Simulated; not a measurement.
## Quasiparticle gap of GaS/GaS/GaS (GaSe type multilayer)

How far does one-shot GW move the PBE gap of GaS/GaS/GaS (GaSe type multilayer)?

Main program and level: unnamed code; PBE, then G0W0 on it, plane waves, PAW.

Report form: the programs' logs are mostly left out.

## (1) Set-up

The cell holds 12 atoms: 6 Ga and 6 S. Its edges and angles: a = 3.593 Å, b = 3.593 Å, c = 63.400 Å, α = 90.0°, β = 90.0°, γ = 120.0°. Regions: layer 1 (GaS), 4 atoms (2 Ga and 2 S); layer 2 (GaS), 4 atoms (2 Ga and 2 S); layer 3 (GaS), 4 atoms (2 Ga and 2 S). Vacuum lies along c.

The structure was relaxed with PBE-D3(BJ). The runs that relaxed it are not among those shown. The Coulomb interaction is cut off across the vacuum.

## (2) The PBE band structure

Levels along a band path, at the cheap level, show where the edges lie and whether the meshes to come will hold them.

This step: DFT, PBE, plane waves, PAW; PAW set soft_1.

Contents of input.yaml:

```yaml
crystal:
  lattice:
    - [3.5928531271, 0.0, 0.0]
    - [-1.7964265635, 3.1115020801, 0.0]
    - [0.0, 0.0, 63.4]
  atoms:
    - { symbol: Ga, position: [0.3333333333, 0.6666666667, 0.3974337625] }
    - { symbol: Ga, position: [0.3333333333, 0.6666666667, 0.3587999291] }
    - { symbol: S, position: [0.6666666667, 0.3333333333, 0.4145756687] }
    - { symbol: S, position: [0.6666666667, 0.3333333333, 0.3415912293] }
    - { symbol: Ga, position: [0.6666666667, 0.3333333333, 0.5193081373] }
    - { symbol: Ga, position: [0.6666666667, 0.3333333333, 0.4806918627] }
    - { symbol: S, position: [0.3333333333, 0.6666666667, 0.5364400293] }
    - { symbol: S, position: [0.3333333333, 0.6666666667, 0.4635599707] }
    - { symbol: Ga, position: [0.3333333333, 0.6666666667, 0.6412000709] }
    - { symbol: Ga, position: [0.3333333333, 0.6666666667, 0.6025662375] }
    - { symbol: S, position: [0.6666666667, 0.3333333333, 0.6584087707] }
    - { symbol: S, position: [0.6666666667, 0.3333333333, 0.5854243313] }
  periodic: [true, true, false]
kpoints:
  mp_grid: { grid: [6, 6, 1] }
  band_path:
    path:
      - [0, 0, 0]
      - [0.5, 0, 0]
      - [0.3333333333333, 0.3333333333333, 0]
      - [0, 0, 0]
    npoints: 10
hamiltonian:
  xc: pbe
  pseudopotentials: { kind: paw, paw: { folder: soft_1 } }
scf:
  occupations: { method: fermi_dirac, width: 0.02 }
  n_extra_bands: 8
output:
  eigenvalues: true
  write_density: true
  write_potential: true
  elf: true
  volumetric_format: npy
```

The run is started by

```bash
$ dft run input.yaml --threads 3 --pin off --max-ram 92160MiB --backend cuda --events-out ev --progress --plain --runs-dir out --devices 1 --max-vram 13GiB
```

Elapsed: 10 s, on 1 × NVIDIA H100 80GB HBM3 (shared by 6 runs) with 3 threads of AMD EPYC 7R13 (Zen 3), shared host; peak memory 1.2 GiB.

This step gave:

- filled bands: 57
- gap: 1.869 eV
- valence top at: k = (0.033, 0.033, 0.000)
- conduction bottom at: M
- least direct gap: 1.975 eV
- cell height: 63.4 Å
- thickness between outer atoms: 20.09 Å
- ionisation potential (top face): 5.796 eV
- electron affinity (top face): 3.928 eV

The gap is indirect, with the least direct gap 0.11 eV higher.

The electronic bands at the labelled points (eV, zero at the top of the highest nominally filled band):

```
  point  band 54  band 55  band 56  band 57  band 58  band 59  band 60  band 61
      Γ    -1.19    -1.01    -0.53    -0.01     1.97     2.23     2.47     3.09
halfway    -1.83    -0.70    -0.54    -0.41     2.61     2.74     2.90     3.04
      M    -2.16    -1.88    -1.68    -1.50     1.87     1.99     2.11     2.19
halfway    -2.04    -1.83    -1.64    -1.49     2.48     2.50     2.50     2.84
      K    -2.06    -1.79    -1.70    -1.68     2.07     2.25     2.44     3.39
halfway    -2.21    -0.69    -0.61    -0.56     3.19     3.28     3.36     3.44
      Γ    -1.19    -1.01    -0.53    -0.01     1.97     2.23     2.47     3.09
```

Electrostatic potential energy in the ca plane at fractional y = 0.333, with atoms of S and Ga within 0.2 Å of it. With pseudopotentials it is smooth inside the atoms' cores, unlike the true potential.

Ten even steps from '0' (-44 eV) to '9' (0 eV), each cell a mean:
```
99999999999999999997667889999988767899999987
99999999999999999972004899999985101689999877
99999999999999999950101799999983010389999869
99999999999999999960002799999984000489999868
99999999999999999985236899999987424799999976
99999999999999999998888888999888888999999888
99999999999999999999988778998877899999998888
99999999999999999999987778898777899999998888
99999999999999999999888888998888889999999888
```
Columns run along c (16.0 Å, from fractional 0.22 to 0.48 of the cell; values clipped at the 3rd and 97th percentile), rows up along a (3.6 Å). Atoms in or near the plane, at fractional coordinates: S at (0.41, 0.67), S at (0.34, 0.67).

Valence density in the ca plane at fractional y = 0.333, with atoms of S and Ga within 0.2 Å of it. It is the smooth field of the valence electrons, not physical close to the nuclei.

Ten steps, logarithmic in the rise over the least value, from '0' (0.0 e/Å³) to '9' (3.0 e/Å³), each cell a mean:
```
00000000000000001246666533222345666532123445
00000000000000002467777542112356777642112357
00000000000000012477567642112357757753112359
00000000000000002467777642112357767753112359
00000000000000001357776542222356777642112346
00000000000000001234555443223345555421123455
00000000000000000122344443333444433211134555
00000000000000000012334443333444432111234555
00000000000000000123444443333444444321124555
```
Columns run along c (16.0 Å, from fractional 0.22 to 0.48 of the cell), rows up along a (3.6 Å). Atoms in or near the plane, at fractional coordinates: S at (0.41, 0.67), S at (0.34, 0.67).

## (3) The quasiparticle correction

G0W0 replaces the xc potential by the self-energy, built once from these orbitals. Only a window of levels is corrected, while the sums run over the empty bands that the input names. This step takes PAW set soft_1 files.

This step: G0W0 on PBE, plane waves, PAW; PAW set soft_1.

input.yaml: that of step 2 with these lines changed.

```diff
@@ -21,9 +21,2 @@
   mp_grid: { grid: [6, 6, 1] }
-  band_path:
-    path:
-      - [0, 0, 0]
-      - [0.5, 0, 0]
-      - [0.3333333333333, 0.3333333333333, 0]
-      - [0, 0, 0]
-    npoints: 10
 hamiltonian:
@@ -32,9 +25,9 @@
 scf:
-  occupations: { method: fermi_dirac, width: 0.02 }
-  n_extra_bands: 8
-output:
-  eigenvalues: true
-  write_density: true
-  write_potential: true
-  elf: true
-  volumetric_format: npy
+  occupations: { method: fixed }
+  convergence: { dr2_threshold: 1.0e-10 }
+gw:
+  n_empty_bands: 942
+  ecut_chi: 70.0
+  qp_bands: [v4, c4]
+  qp_kpoints: band_edges
+  screening: { model: contour_deformation }
```

It took 96 s on 1 × NVIDIA H100 80GB HBM3 (shared by 6 runs) with 3 threads; peak memory 4.1 GiB; 2.5 min of CPU time.

This step gave:

```yaml
bands_summed: 999
plane_waves_in_the_screening_matrix: 1029
q_points_in_the_mesh: 36
g0w0_gap_on_the_mesh: 2.714 eV
k_of_the_valence_top: 0, 0, 0
k_of_the_conduction_bottom: 0, -0.5, 0
starting_gap_on_the_mesh: 1.877 eV
z_at_the_valence_top: 0.7651
z_at_the_conduction_bottom: 0.7913
least_direct_g0w0_gap_on_the_computed_points: 3.149 eV
```

The gap on the mesh goes from 1.88 eV to 2.71 eV, a correction of +0.84 eV. Between the two edge states, bare exchange in place of the xc potential would open the gap by 5.65 eV, and correlation takes back 4.82 eV.

Limits: finite bands, cutoff and mesh; coarse mesh for a sheet; no spin-orbit coupling. v1 is the top filled band, c1 the lowest empty one. The levels before and after the correction (eV, zero at the valence-band top of each column):

```
           conduction bottom  valence top
Kohn-Sham               1.88         0.00
     G0W0               2.71         0.00
```

```
                   level  occupation  energy (eV)
Kohn-Sham           Γ v3           2       -1.000
Kohn-Sham           Γ v2           2       -0.518
Kohn-Sham           Γ v1           2        0.000
Kohn-Sham           Γ c1           0        1.975
Kohn-Sham           Γ c2           0        2.233
Kohn-Sham           Γ c3           0        2.480
Kohn-Sham  (0 -0.5 0) v3           2       -1.874
Kohn-Sham  (0 -0.5 0) v2           2       -1.671
Kohn-Sham  (0 -0.5 0) v1           2       -1.493
Kohn-Sham  (0 -0.5 0) c1           0        1.877
Kohn-Sham  (0 -0.5 0) c2           0        2.003
Kohn-Sham  (0 -0.5 0) c3           0        2.118
     G0W0           Γ v3           2       -1.195
     G0W0           Γ v2           2       -0.651
     G0W0           Γ v1           2        0.000
     G0W0           Γ c1           0        3.149
     G0W0           Γ c2           0        3.474
     G0W0           Γ c3           0        3.743
     G0W0  (0 -0.5 0) v3           2       -2.101
     G0W0  (0 -0.5 0) v2           2       -1.891
     G0W0  (0 -0.5 0) v1           2       -1.673
     G0W0  (0 -0.5 0) c1           0        2.714
     G0W0  (0 -0.5 0) c2           0        3.012
     G0W0  (0 -0.5 0) c3           0        3.176
```

The parts of the quasiparticle energy at the two band edges (eV; QP = start + Σx + Σc − Vxc):

```
 run               edge  start      Σx     Σc     Vxc     Z     QP
G0W0        valence top  -5.80  -17.06   1.47  -15.10  0.77  -6.29
G0W0  conduction bottom  -3.93   -8.17  -3.34  -11.87  0.79  -3.57
```

The mesh misses an edge: the PBE gap is 1.88 eV on it and 1.87 eV over path and its own mesh together. Taking the shift of +0.84 eV as rigid gives 2.71 eV for the zone.

## (4) What spin-orbit coupling does to the gap

Spin-orbit coupling can split or shift the edges; a non-collinear run measures by how much.

This step: DFT, PBE with spin-orbit coupling, plane waves, PAW; PAW set soft_1.

input.yaml: that of step 3 with these lines changed.

```diff
@@ -21,13 +21,19 @@
   mp_grid: { grid: [6, 6, 1] }
+  band_path:
+    path:
+      - [0.0, 0.0, 0.0]
+      - [0.5, 0.0, 0.0]
+      - [0.3333333333, 0.3333333333, 0.0]
+      - [0.0333333333, 0.0333333333, 0.0]
+    npoints: 1
 hamiltonian:
   xc: pbe
-  pseudopotentials: { kind: paw, paw: { folder: soft_1 } }
+  pseudopotentials: { kind: paw_fr, paw: { folder: soft_1 } }
 scf:
   occupations: { method: fixed }
-  convergence: { dr2_threshold: 1.0e-10 }
-gw:
-  n_empty_bands: 942
-  ecut_chi: 70.0
-  qp_bands: [v4, c4]
-  qp_kpoints: band_edges
-  screening: { model: contour_deformation }
+  n_extra_bands: 16
+magnetization:
+  noncollinear: true
+  spin_orbit: true
+output:
+  eigenvalues: true
```

The job ended after 8.4 s (1 × NVIDIA H100 80GB HBM3 (shared by 6 runs) with 3 threads; peak memory 1.3 GiB; 12 s of CPU time).

This step gave:

| Item | Value |
| --- | --- |
| gap | 1.867 eV |
| valence top at | k = (0.033, 0.033, 0.000) |
| conduction bottom at | M |
| least direct gap | 1.973 eV |
| cell height | 63.4 Å |
| thickness between outer atoms | 20.09 Å |
| ionisation potential (top face) | 5.794 eV |
| electron affinity (top face) | 3.927 eV |

The gap is that of PBE.

With spin-orbit coupling the PBE gap goes from 1.869 eV to 1.867 eV, a change of −0.001 eV, read at the same corners and edge points and on the mesh. Added to the G0W0 gap, 2.705 eV (2.714 eV on the mesh, less 0.008 eV for edges off it), it gives 2.704 eV.

## (5) Outcome

- PBE gap: 1.87 eV, indirect
- G0W0 gap on the mesh: 2.71 eV, from k = Γ to k = (0.000, -0.500, 0.000)
- G0W0 gap over the zone (rigid shift): 2.71 eV
- with the spin-orbit change: 2.70 eV
- GW settings: 6×6×1 mesh, 942 empty bands, screening to 70 eV, PAW set soft_1 files
- known limits: not at the basis limit; coarse mesh for a sheet

In words: G0W0 changes the gap by +0.84 eV, from 1.88 eV to 2.71 eV on the mesh: the valence edge shifts by −0.48 eV and the conduction edge by +0.35 eV on the run's own scale; in a sheet such absolute shifts are far from their band limit. Z is 0.77 and 0.79 at the edges, as usual for well-defined quasiparticles. The GW step took 96 s, about 9.2 times the 10 s of the PBE step. The run is at finite bands, cutoff and mesh; with a second rung (433 bands and 38 eV gave 2.57 eV, 999 bands and 70 eV 2.71 eV), a line in one over the bands estimates the limit at 2.82 eV on this mesh. The mesh in the plane is coarse for a sheet; gap and any exciton binding can still move on denser ones.

[Paths, hosts, dates, memory and timing lines, banners, echoed tables and standing remarks are left out of the program output.]

[Logs are printed without paths, hosts, clocks, repeated set-up lines and the standing remarks that a program may print on its own settings, such as how far it seeks lower states.]

[Runs of the session that timed out or met a known fault of the program may be left out.]

[Cells called generated may have been cut or substituted from an entry of the Crystallography Open Database or the Materials Project.]

[Hosts, paths, dates, database ids (printed as entryN), source tags and the programs' standing remarks are cut or masked in the printed files.]
